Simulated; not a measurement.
# Stack of 2H-MoSeTe under VSi2P4, upper layer turned by 180° in a perpendicular field

What dipole does a perpendicular field induce in the stack of 2H-MoSeTe under VSi2P4, upper layer turned by 180°? A positive field points along +c.

Calculated with an electronic-structure code; plane-wave DFT, PBE+U-D3(BJ), built-in PAW.

## 1. The structure

The cell holds 10 atoms: 1 Te, 1 Mo, 1 Se, 4 P, 2 Si and 1 V. Cell: a = 3.457 Å, b = 3.457 Å, c = 61.029 Å, α = 90.0°, β = 90.0°, γ = 120.0°. Regions: layer 1: 2H-MoSeTe, 3 atoms (1 Te, 1 Mo and 1 Se); layer 2: VSi2P4, 7 atoms (4 P, 2 Si and 1 V). Vacuum lies along c.

## 2. Relaxation

The starting cell is a guess, so the in-plane lattice and the atoms are relaxed first, with the slab cut off from its images along the normal.

Contents of input.yaml:

```yaml
crystal:
  lattice:
    - [3.4575, 0.0, 0.0]
    - [-1.72875, 2.9942828336, 0.0]
    - [0.0, 0.0, 61.029084355]
  atoms:
    - { symbol: Te, position: [0.3333333333, 0.6666666667, 0.3768694917] }
    - { symbol: Mo, position: [0.0, 0.0, 0.4089314471] }
    - { symbol: Se, position: [0.3333333333, 0.6666666667, 0.4366331516] }
    - { symbol: P, position: [0.3333333333, 0.6666666667, 0.4882478863] }
    - { symbol: Si, position: [0.0, 0.0, 0.4988074046] }
    - { symbol: P, position: [0.0, 0.0, 0.5333810841] }
    - { symbol: V, position: [0.3333333333, 0.6666666667, 0.5556891973], spin: 1.0 }
    - { symbol: P, position: [0.0, 0.0, 0.5779973104] }
    - { symbol: Si, position: [0.0, 0.0, 0.6125709899] }
    - { symbol: P, position: [0.3333333333, 0.6666666667, 0.6231305083] }
  periodic: [true, true, false]
magnetization:
  spin_polarized: true
kpoints:
  mp_grid: { grid: [12, 12, 1] }
hamiltonian:
  xc: pbe
  dispersion: d3bj
  hubbard: { sites: [{ species: V, l: d, u_eff: 3.0 }] }
scf:
  occupations: { method: fermi_dirac, width: 0.05 }
  convergence: { dr2_threshold: 1.0e-09 }
relax:
  f_tol: 0.004
  max_steps: 90
  cell: {}
output:
  write_potential: true
  write_density: true
  volumetric_format: npy
```

Run with:

```
$ dft run input.yaml --threads 4 --pin off --max-ram 12288MiB --backend cpu --events-out ev --progress --plain --runs-dir out
```

Numbers of over 12 decimals in the logs are rounded to 6 here.

Output:

```text
Warning: relax.cell: scf.convergence.dr2_threshold = 1e-9 eV is looser than the 1.59628368895e-10 eV advised for a relaxation that steers and ends on the stress (1e-10 eV for each atom of the cell: 10, times the square of relax.cell.stress_2d_tol = 0.05 N/m over 25.0 Å (the atoms' height at the walk's start and 5 Å past either face), 1.998e-2 GPa, over a crystal's default 0.05). What an SCF threshold leaves in a stress goes as its square root, and in the free energy as the threshold itself, and one threshold admits the most on a small cell: [figures from the program's tests cut] Set scf.convergence.dr2_threshold to 1.59628368895e-10 eV or tighter. [rest of the remark cut]
Te: projections on atomic orbitals take those of the free atom [Kr] 4d10 5s2 5p4, of charge +0.00 (hamiltonian.pseudopotentials.projection_atoms); the dataset's partial waves leave at most 7.8e-6 of an orbital's norm unspanned inside its sphere
Mo: projections on atomic orbitals take those of the free atom [Ar 3d10] 4s2 4p6 4d5 5s1, of charge +0.00 (hamiltonian.pseudopotentials.projection_atoms); the dataset's partial waves leave at most 6.0e-6 of an orbital's norm unspanned inside its sphere
Se: projections on atomic orbitals take those of the free atom [Ar] 3d10 4s2 4p4, of charge +0.00 (hamiltonian.pseudopotentials.projection_atoms); the dataset's partial waves leave at most 2.3e-6 of an orbital's norm unspanned inside its sphere
P: projections on atomic orbitals take those of the free atom [Ne] 3s2 3p3, of charge +0.00 (hamiltonian.pseudopotentials.projection_atoms); the dataset's partial waves leave at most 1.0e-7 of an orbital's norm unspanned inside its sphere
Si: projections on atomic orbitals take those of the free atom [Ne] 3s2 3p2, of charge +0.00 (hamiltonian.pseudopotentials.projection_atoms); the dataset's partial waves leave at most 6.1e-8 of an orbital's norm unspanned inside its sphere
V: projections on atomic orbitals take those of the free atom [Ne] 3s2 3p6 3d3 4s2, of charge +0.00 (hamiltonian.pseudopotentials.projection_atoms); the dataset's partial waves leave at most 5.8e-7 of an orbital's norm unspanned inside its sphere
Engine: dft, aarch64-unknown-linux-gnu
Pseudopotentials: kind: paw
Pseudopotential: Te, paw, valence charge 16, recommended cutoff 420 eV (normal), Te.paw
Pseudopotential: Mo, paw, valence charge 14, recommended cutoff 420 eV (normal), Mo.paw
Pseudopotential: Se, paw, valence charge 16, recommended cutoff 420 eV (normal), Se.paw
Pseudopotential: P, paw, valence charge 5, recommended cutoff 420 eV (normal), P.paw
Pseudopotential: Si, paw, valence charge 4, recommended cutoff 420 eV (normal), Si.paw
Pseudopotential: V, paw, valence charge 13, recommended cutoff 420 eV (normal), V.paw
Functional definition: PBE
  parameter kappa = 0.804
  parameter beta = 0.066725
  exchange = pbe_x(kappa = kappa, mu = beta*pi^2/3)
  correlation = pbe_c(beta = beta)
Crystal: 10 atoms, lattice volume = 631.818 Å³
Basis set: ecut = 420 eV, 12257 PW (Γ), exchange–correlation on 48×48×864 points (8 copies of the dense FFT grid, shifted against one another)
Bands: 54, of which v1, the nominal top of the filled ones, is band 44 counted from 1 (43 counted from 0)
Symmetry: 6 space group operations
Space group: P3m1 (ITA 156), of the structure as read, at distance tolerance 8.6e-5 Å
Magnetic group: BNS 156.49 (UNI 1279), of the structure as read, at distance tolerance 8.6e-5 Å
k-points: 19 of 144 (time reversal used)
Non-local potential: Te, projectors of the file, l = 0: 2, l = 1: 2, l = 2: 2, l = 3: 2
Non-local potential: Mo, projectors of the file, l = 0: 3, l = 1: 2, l = 2: 2, l = 3: 1
Non-local potential: Se, projectors of the file, l = 0: 2, l = 1: 2, l = 2: 3, l = 3: 1
Non-local potential: P, projectors of the file, l = 0: 2, l = 1: 2, l = 2: 2
Non-local potential: Si, projectors of the file, l = 0: 2, l = 1: 2, l = 2: 2
Non-local potential: V, projectors of the file, l = 0: 3, l = 1: 2, l = 2: 3, l = 3: 1
PAW form: soft (Blöchl's): semilocal exchange-correlation on the pseudo side does not see the compensation charge
PAW one-centre angular grid: Te, 590 points (default); XC on 64 Gauss nodes
PAW one-centre angular grid: Mo, 590 points (default); XC on 64 Gauss nodes
PAW one-centre angular grid: Se, 590 points (default); XC on 64 Gauss nodes
PAW one-centre angular grid: P, 110 points (default); XC on 64 Gauss nodes
PAW one-centre angular grid: Si, 110 points (default); XC on 64 Gauss nodes
PAW one-centre angular grid: V, 590 points (default); XC on 64 Gauss nodes
Initial density: superposition of atomic densities (neutral atoms: chi_scale 0, normalization atom)
Starting moments: Σ|m| = 1 μB on 1 of 10 sites
Initial wavefunctions: pseudopotential atomic-orbital guess
Functional: x = pbe(κ = 0.804, μ = 0.219515), c = pbe(β = 0.066725)
SCF iter   1: F=—  HF=-24616.759954 eV  |F-HF|=—  |Δ(HF+E_count)|=         —  Δρ=2.12e-2 (↑2.07e-2 ↓2.12e-2)  dr2=2.06e2  dr2_m=1.78e-2  M=0.583 μB ∫|m|=1.242 μB  β_m=0.30  ethr=3.10e-3  ⟨swp⟩=15.0  Hψ=14688  notcnv=0  defer=10
preconditioner: auto → none  [metal: Δε(μ)=0.039 eV  Ē_g=7.815 eV  σ=0.050 eV  W_gap=0.19  n_scr=38 (ndim 8)  ℏωp=10.5 eV  f_vac=0.684  D(μ)=4.81/eV (n_scr^D=22)  sad-step TF]
SCF iter   2: F=—  HF=-24614.930630 eV  |F-HF|=—  |Δ(HF+E_count)|=    1.83e0  Δρ=1.54e-2 (↑1.54e-2 ↓1.48e-2)  dr2=9.33e0  dr2_m=2.08e-2  M=0.913 μB ∫|m|=1.247 μB  β_m=1.00  ethr=3.10e-3  ⟨swp⟩=4.2  Hψ=4438  notcnv=0  defer=82
SCF iter   3: F=—  HF=-24616.538984 eV  |F-HF|=—  |Δ(HF+E_count)|=    1.61e0  Δρ=1.67e-2 (↑1.67e-2 ↓1.05e-2)  dr2=2.43e2  dr2_m=2.12e-1  M=1.478 μB ∫|m|=1.791 μB  β_m=1.00  ethr=3.10e-3  ⟨swp⟩=8.5  Hψ=7934  notcnv=0  defer=124
SCF iter   4: F=—  HF=-24688.646540 eV  |F-HF|=—  |Δ(HF+E_count)|=    7.21e1  Δρ=6.69e-2 (↑6.53e-2 ↓6.69e-2)  dr2=1.58e4  dr2_m=4.22e-2  M=1.157 μB ∫|m|=1.327 μB  β_m=0.30  ethr=3.10e-3  ⟨swp⟩=23.3  Hψ=20316  notcnv=0  defer=156
SCF iter   5: F=—  HF=-24623.949428 eV  |F-HF|=—  |Δ(HF+E_count)|=    6.47e1  Δρ=2.29e-2 (↑2.29e-2 ↓1.93e-2)  dr2=4.15e2  dr2_m=7.10e-2  M=1.223 μB ∫|m|=1.823 μB  β_m=1.00  ethr=3.10e-3  ⟨swp⟩=13.9  Hψ=14269  notcnv=0  defer=121
SCF iter   6: F=—  HF=-24614.262193 eV  |F-HF|=—  |Δ(HF+E_count)|=    9.69e0  Δρ=7.42e-3 (↑7.42e-3 ↓6.43e-3)  dr2=7.56e0  dr2_m=2.83e-2  M=0.947 μB ∫|m|=1.719 μB  β_m=0.30  ethr=3.10e-3  ⟨swp⟩=10.9  Hψ=9071  notcnv=0  defer=115
[...]
SCF iter  38: F=—  HF=-24615.689107 eV  |F-HF|=—  |Δ(HF+E_count)|=   3.43e-8  Δρ=1.80e-6 (↑1.80e-6 ↓1.37e-6)  dr2=6.82e-8  dr2_m=4.92e-9  M=1.007 μB ∫|m|=1.607 μB  β_m=0.15  ethr=4.56e-10  ⟨swp⟩=2.6  Hψ=2597  notcnv=0  defer=102
SCF iter  39: F=—  HF=-24615.689107 eV  |F-HF|=—  |Δ(HF+E_count)|=   5.15e-9  Δρ=1.30e-6 (↑1.30e-6 ↓7.45e-7)  dr2=1.94e-8  dr2_m=2.60e-9  M=1.007 μB ∫|m|=1.606 μB  β_m=0.20  ethr=7.83e-11  ⟨swp⟩=2.7  Hψ=3370  notcnv=0  defer=102
SCF iter  40: F=—  HF=-24615.689107 eV  |F-HF|=—  |Δ(HF+E_count)|=   1.56e-8  Δρ=6.41e-7 (↑6.41e-7 ↓4.59e-7)  dr2=5.13e-9  dr2_m=1.27e-9  M=1.007 μB ∫|m|=1.606 μB  β_m=0.27  ethr=2.23e-11  ⟨swp⟩=2.9  Hψ=4026  notcnv=0  defer=102
SCF iter  41: F=—  HF=-24615.689107 eV  |F-HF|=—  |Δ(HF+E_count)|=   3.21e-9  Δρ=5.29e-7 (↑5.29e-7 ↓4.10e-7)  dr2=6.46e-9  dr2_m=8.13e-10  M=1.007 μB ∫|m|=1.606 μB  β_m=0.33  ethr=5.90e-12  ⟨swp⟩=3.0  Hψ=3204  notcnv=0  defer=102
SCF iter  42: F=—  HF=-24615.689107 eV  |F-HF|=—  |Δ(HF+E_count)|=   1.91e-9  Δρ=3.59e-7 (↑3.59e-7 ↓2.95e-7)  dr2=2.72e-9  dr2_m=3.68e-10  M=1.007 μB ∫|m|=1.606 μB  β_m=0.31  ethr=5.90e-12  ⟨swp⟩=2.6  Hψ=3317  notcnv=0  defer=102
SCF iter  43: F=—  HF=-24615.689107 eV  |F-HF|=—  |Δ(HF+E_count)|=   1.68e-9  Δρ=5.84e-7 (↑5.84e-7 ↓3.08e-7)  dr2=9.30e-9  dr2_m=2.74e-10  M=1.007 μB ∫|m|=1.606 μB  β_m=0.23  ethr=3.13e-12  ⟨swp⟩=2.8  Hψ=4106  notcnv=0  defer=102  recentre
SCF iter  44: F=—  HF=-24615.689107 eV  |F-HF|=—  |Δ(HF+E_count)|=  2.66e-10  Δρ=2.34e-7 (↑2.34e-7 ↓2.05e-7)  dr2=4.79e-9  dr2_m=7.18e-11  M=1.007 μB ∫|m|=1.606 μB  β_m=0.16  ethr=3.13e-12  ⟨swp⟩=2.8  Hψ=3676  notcnv=0  defer=102
iter 45 met the thresholds in force, and the SCF goes on: an eigenvalue changes by 0.12 meV, over its tolerance of 0.06 meV (output.eigenvalues, Limitations)
SCF iter  45: F=-24615.689107 eV  HF=-24615.689107 eV  |F-HF|=3.27e-10  |Δ(HF+E_count)|=  2.55e-10  Δρ=7.89e-8 (↑6.95e-8 ↓7.89e-8)  dr2=1.38e-10  dr2_m=2.10e-11  M=1.007 μB ∫|m|=1.606 μB  β_m=0.19  ethr=1.15e-12  ⟨swp⟩=2.0  Hψ=6017  notcnv=0
iter 46 met the thresholds in force, and the SCF goes on: an eigenvalue changes by 0.14 meV, over its tolerance of 0.06 meV (output.eigenvalues, Limitations)
SCF iter  46: F=-24615.689107 eV  HF=-24615.689107 eV  |F-HF|=4.51e-10  |Δ(HF+E_count)|=  1.46e-11  Δρ=7.24e-8 (↑7.24e-8 ↓5.82e-8)  dr2=1.81e-10  dr2_m=1.76e-11  M=1.007 μB ∫|m|=1.606 μB  β_m=1.00  ethr=1.00e-12  ⟨swp⟩=1.2  Hψ=4427  notcnv=0
Mixer restart at iter 46: flushing history
SCF iter  47: F=-24615.689107 eV  HF=-24615.689107 eV  |F-HF|=5.63e-8  |Δ(HF+E_count)|=   3.05e-9  Δρ=3.16e-7 (↑3.16e-7 ↓1.86e-7)  dr2=5.66e-8  dr2_m=8.06e-11  M=1.007 μB ∫|m|=1.606 μB  β_m=1.00  ethr=1.00e-12  ⟨swp⟩=2.7  Hψ=3284  notcnv=0  defer=102  κ⁻¹=1.0e0(r=1)
SCF iter  48: F=-24615.689107 eV  HF=-24615.689107 eV  |F-HF|=8.62e-10  |Δ(HF+E_count)|=   2.93e-9  Δρ=8.76e-8 (↑8.76e-8 ↓8.16e-8)  dr2=7.61e-10  dr2_m=2.52e-12  M=1.007 μB ∫|m|=1.606 μB  ethr=1.00e-12  ⟨swp⟩=1.9  Hψ=5926  notcnv=0
SCF 1 converged in 48 iterations: F = -24615.689107 eV  dr2 = 7.61e-10
a single-point calculation of the run's input, under the relaxation's own `scf.mixing.negative_modes` where the relaxation goes by `scf.lower_state_search: light` itself or types `scf.max_iter`, was made at the relaxed geometry, from the atoms, in 48 SCF iterations in all. It converged +0.0 meV from the relaxation's final energy, with moments (0.00, 0.00, 0.00, 0.00, 0.01, -0.08, 1.03, -0.09, 0.01, 0.00 Bohr magnetons, atom by atom), which does not count as lower, and the relaxation's result stands. No further magnetic order was relaxed to its end, and one can end lower (see `relax.adjacent_minimum`).
SCF converged after 7 iterations
Magnetization: 1.0069 μB (44.0035 up, 42.9965 down)
Absolute magnetization: 1.6070 μB (∫|ρ↑−ρ↓|, with the PAW one-centre terms)
Spin contamination: 0.0839 ħ² per cell (⟨S²⟩ above its minimum at these occupations)
Per-site moments (μB) at R_I (Å): [(0.00010749, 1.120834), (-0.0022926, 1.052991), (-0.000831331, 1.052991), (-0.00486133, 0.924040), (0.00622266, 0.921880), (-0.084996, 0.921880), (1.034952, 0.992782), (-0.085715, 0.922570), (0.00637274, 0.922570), (-0.00494778, 0.924151)]
Free energy (F): -24615.689107 eV
Harris-Foulkes:  -24615.689107 eV  (|F-HF|=4.55e-10)
Internal energy: -24615.685893 eV  (E = F + TS)
E sigma→0 (E₀):  -24615.687500 eV
Entropy (-TS):   -0.003214 eV (-0.321 meV/atom)
Fermi energy:    -4.960254 eV
--- Per-component energies (eV) ---
  E_band       = -2220.798503
  E_kinetic    = 1444.823146
  E_local      = -613592.848671  (includes V_loc(G=0)·N_el)
  E_nonlocal   = -619.692959
  E_hartree    = 306011.336707
  E_xc         = -901.463707
  E_vxc        = -936.696893  (∫ρ·V_xc dr)
  E_hubbard    = 2.955867  (on-site DFT+U / exact-exchange correction)
  E_vhub       = 0.105963  (the Hubbard potential's part of the band-sum identity)
  E_paw        = -14191.758528  (= ΣΔE_a)
  E_vpaw       = -539.161033  (= ΣTr[D̂ρ^β])
  E_aug_tail   = -0.000412  (compensation charges beyond the density's cutoff)
  E_ewald      = 297234.729394
  E_disp       = -3.766730  (pairwise vdW)
  E_smearing   = -0.003214  (= −TS)
  E_closure    = -0.000000  (closes the sum)
  Σ components = -24615.689107   (vs F -24615.689107, Δ=0.00e0)
--- Forces (eV/Å), atoms counted from 1 ---
  atom   1  Te     0.00000000     0.00000000    -0.00020594
  atom   2  Mo    -0.00000000    -0.00000000     0.00001554
  atom   3  Se     0.00000000     0.00000000     0.00019136
  atom   4  P     -0.00000000    -0.00000000     0.00006339
  atom   5  Si     0.00000000     0.00000000    -0.00023936
  atom   6  P     -0.00000000    -0.00000000     0.00000850
  atom   7  V     -0.00000000    -0.00000000     0.00003735
  atom   8  P     -0.00000000    -0.00000000    -0.00011543
  atom   9  Si     0.00000000     0.00000000     0.00024817
  atom  10  P     -0.00000000    -0.00000000    -0.00000525
  max |Σ_I F_I| component: 1.65e-6 eV/Å
--- 2D stress c σ (N/m, compression-positive) ---
        0.000087       0.000000       0.000000
       -0.000000       0.000087       0.000000
        0.000000       0.000000       0.000000
  P = ½ c Tr σ = 0.0001 N/m
--- Band table (eV; the first three rows and the last of 38) ---
  k-point 0 ↑: bands = [... 40 lower, -5.7618, -5.5825, -5.5825, -5.0237, -2.4712, -2.4712, -2.3042, -2.3042, ... 6 higher]
  k-point 1 ↑: bands = [... 40 lower, -5.7945, -5.7108, -5.6468, -5.0582, -2.7340, -2.5454, -2.4418, -2.4371, ... 6 higher]
  k-point 2 ↑: bands = [... 40 lower, -5.9797, -5.9202, -5.7971, -5.2890, -3.2021, -3.0596, -2.9805, -2.7648, ... 6 higher]
  k-point 18 ↓: bands = [... 40 lower, -6.3954, -5.7837, -5.2503, -4.0011, -3.6752, -3.2606, -2.9952, -2.8348, ... 6 higher]
  the weakly bound empty levels are not read free of the cell's end (hubbard_term)
--- Relaxed structure (9 steps of the walk, 9 accepted, 1 SCFs on fresh bases) ---
  F+E_penalty+E_count = -24615.68910669 eV   max|allowed force component| = 2.483e-4 eV/Å   (the final SCF, on the basis selected at the relaxed cell)
  cell:  # Å, volume = 626.0357 Å³
    - [3.441643, -5.86834603492396e-19, 0]
    - [-1.720821, 2.980550, 0]
    - [0, 0, 61.029084355]
  atoms:
    - { symbol: Te, position: [0.333333, 0.666667, 0.368798] }
    - { symbol: Mo, position: [-3.1895318970154404e-17, -3.7007434155248986e-17, 0.399166] }
    - { symbol: Se, position: [0.333333, 0.666667, 0.425424] }
    - { symbol: P, position: [0.333333, 0.666667, 0.484004] }
    - { symbol: Si, position: [7.00149354570274e-18, -3.7007434155248937e-17, 0.500951] }
    - { symbol: P, position: [1.3683756940626096e-17, -3.700743415524895e-17, 0.537571] }
    - { symbol: V, position: [0.333333, 0.666667, 0.559822] }
    - { symbol: P, position: [1.3369002686744863e-17, -3.7007434155248955e-17, 0.582091] }
    - { symbol: Si, position: [2.0140772596642504e-17, -3.7007434155248937e-17, 0.618738] }
    - { symbol: P, position: [0.333333, 0.666667, 0.635694] }
```

Run time: 18 min. Hardware: 4 threads of Arm Neoverse V1, shared host; peak memory 2.4 GiB; 71 min of CPU time.

The steps of the relaxation:

| step | energy less that of the first step (eV) | largest force component (eV/Å) | volume (Å³) |
| --- | --- | --- | --- |
| 1 | 0.0000 | 3.6936 | 631.82 |
| 2 | -1.4120 | 1.9140 | 635.64 |
| 3 | -1.7723 | 0.6373 | 632.11 |
| 4 | -1.9473 | 0.2063 | 632.94 |
| 5 | -2.0154 | 0.1154 | 627.46 |
| 6 | -2.0290 | 0.1195 | 626.56 |
| 7 | -2.0299 | 0.0309 | 625.97 |
| 8 | -2.0299 | 0.0089 | 625.98 |
| 9 | -2.0299 | 0.0003 | 626.04 |
| 10* | -2.0296 | 0.0002 | 626.04 |
| 10* | -2.0296 | 0.0002 | 626.04 |

Relaxation steps marked * repeat the geometry before them on a plane-wave basis chosen anew for their cell, so energy and pressure can jump there.

The run keeps the 6 symmetry operations that it works with, so distortions that break them were not tested.

| cell as run | before | after | change |
| --- | --- | --- | --- |
| a (Å) | 3.457 | 3.442 | -0.5 % |
| b (Å) | 3.457 | 3.442 | -0.5 % |

The atoms that moved most (Å, along periodic axes as changes of fractional coordinates times the final cell, across vacuum about the mean position):

| atom | dx | dy | dz | length |
| --- | --- | --- | --- | --- |
| P10 | 0.000 | 0.000 | 0.767 | 0.767 |
| Se3 | 0.000 | 0.000 | -0.684 | 0.684 |
| Mo2 | 0.000 | 0.000 | -0.596 | 0.596 |
| Te1 | 0.000 | 0.000 | -0.493 | 0.493 |
| Si9 | 0.000 | 0.000 | 0.376 | 0.376 |
| P4 | 0.000 | 0.000 | -0.259 | 0.259 |
| P6 | 0.000 | 0.000 | 0.256 | 0.256 |
| V7 | 0.000 | 0.000 | 0.252 | 0.252 |

This step gave:

```
energy at zero smearing : -24615.6875 eV
total moment            : 1.007 μB
```

Site moment by atom:

| atom | site moment (μB) |
| --- | --- |
| Te1 | 0.00 |
| Mo2 | 0.00 |
| Se3 | 0.00 |
| P4 | 0.00 |
| Si5 | 0.01 |
| P6 | -0.08 |
| V7 | 1.03 |
| P8 | -0.09 |
| Si9 | 0.01 |
| P10 | 0.00 |

The lattice constant a goes from 3.457 to 3.442 Å.

(Part 1 of 3 ends here.)

[Logs are printed without paths, hosts, clocks, repeated set-up lines and the standing remarks that a program may print on its own settings, such as how far it seeks lower states.]

[Hosts, paths, dates, database ids (printed as entryN), source tags and the programs' standing remarks are cut or masked in the printed files.]

[Maps of the electrostatic potential energy from the program leave out the sawtooth potential of an applied field or a dipole correction, so their vacuum need not be flat; planar profiles and work functions include it.]
